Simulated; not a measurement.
## Sc2C monolayer: heat capacity C_V against temperature, fitted and tested on a withheld row

System: Sc2C monolayer, 1 C and 2 Sc in the cell. Cell as run: a = 3.276, b = 3.276, c = 28.600 Å, angles 90.0, 90.0, 120.0°, 3 atoms. From the study “Lattice dynamics of Sc2C monolayer”.

Method: DFT PBEsol, scalar-relativistic, plane waves, PAW. Settings shared by all rows: cutoff 420 eV, 18×18×1 k-mesh, 6×6×1 q-mesh, Methfessel-Paxton occupations, smearing width 0.15 eV. Values taken over the cell's volume include its vacuum. The program's warnings: eigensolver not converged and symmetry narrowed by fft grid. In a sheet or slab the interpolated bending branch near Γ is rough, since the rotational sum rule isn't imposed. A phonon run warned that its eigensolver left some bands unconverged in a pass. The starting cell was built on a prototype and not taken from a measurement. These are harmonic frequencies at zero temperature: anharmonic shifts, linewidths and thermal expansion are left out.

Harmonic thermodynamic functions per atom, from the density of states. Interpolated from a 6×6×1 q mesh.

The table, with one value held back:

| temperature (K) | heat capacity C_V (J/mol-atom/K) |
| --- | --- |
| 0 | 0.00 |
| 100 | 9.16 |
| 200 | 17.19 |
| 300 | 20.71 |
| 400 | 22.35 |
| 500 | 23.21 |
| 600 | 23.71 |
| 700 | ? |
| 800 | 24.22 |
| 900 | 24.37 |
| 1000 | 24.47 |

Q: What heat capacity C_V should the row at temperature = 700 K hold? Fit a suitable law to the other rows.

**Law.** At high temperature the harmonic heat capacity approaches 3R as C_V = 3R (1 − Θ²/20T² + b/T⁴), a parabola in 1/T², with Θ the second-moment Debye temperature. Only rows above 0.85 × 3R are used. In symbols, C_V = c0 + c1 w + c2 w², w = 10⁴/T², with heat capacity C_V in J/mol-atom/K.

**Fit.** Least squares on 6 rows gives c0 = 24.9185, c1 = -45.5472 and c2 = 71.229.

| temperature (K) | w | computed | fit | computed − fit |
| --- | --- | --- | --- | --- |
| 400 | 0.0625 | 22.35 | 22.350 | 0.000 |
| 500 | 0.04 | 23.21 | 23.211 | -0.001 |
| 600 | 0.027778 | 23.71 | 23.708 | 0.002 |
| 800 | 0.015625 | 24.22 | 24.224 | -0.004 |
| 900 | 0.012346 | 24.37 | 24.367 | 0.003 |
| 1000 | 0.01 | 24.47 | 24.470 | 0.000 |

The intercept, 24.92, stands against 3R = 24.94 J/(mol K). From the linear term, Θ = √(−20 × 10⁴ c1 / c0) = 605 K.

**Prediction.** At temperature = 700 K, w = 0.020408, so the law predicts 24.019 J/mol-atom/K. The computed value is 24.02 J/mol-atom/K, within one unit of its last digit of the prediction. The row lies between fitted rows, so this is an interpolation. The miss is of the size of the rounding of the printed values.

The run (DFPT phonons, PBEsol, Sc2C, 3 atoms, k-mesh 18×18×1, cutoff 420 eV, q-mesh 6×6×1) took 9.8 min on 8 threads of Arm Neoverse V2, shared host.

[Hosts, paths, dates, database ids (printed as entryN), source tags and the programs' standing remarks are cut or masked in the printed files.]
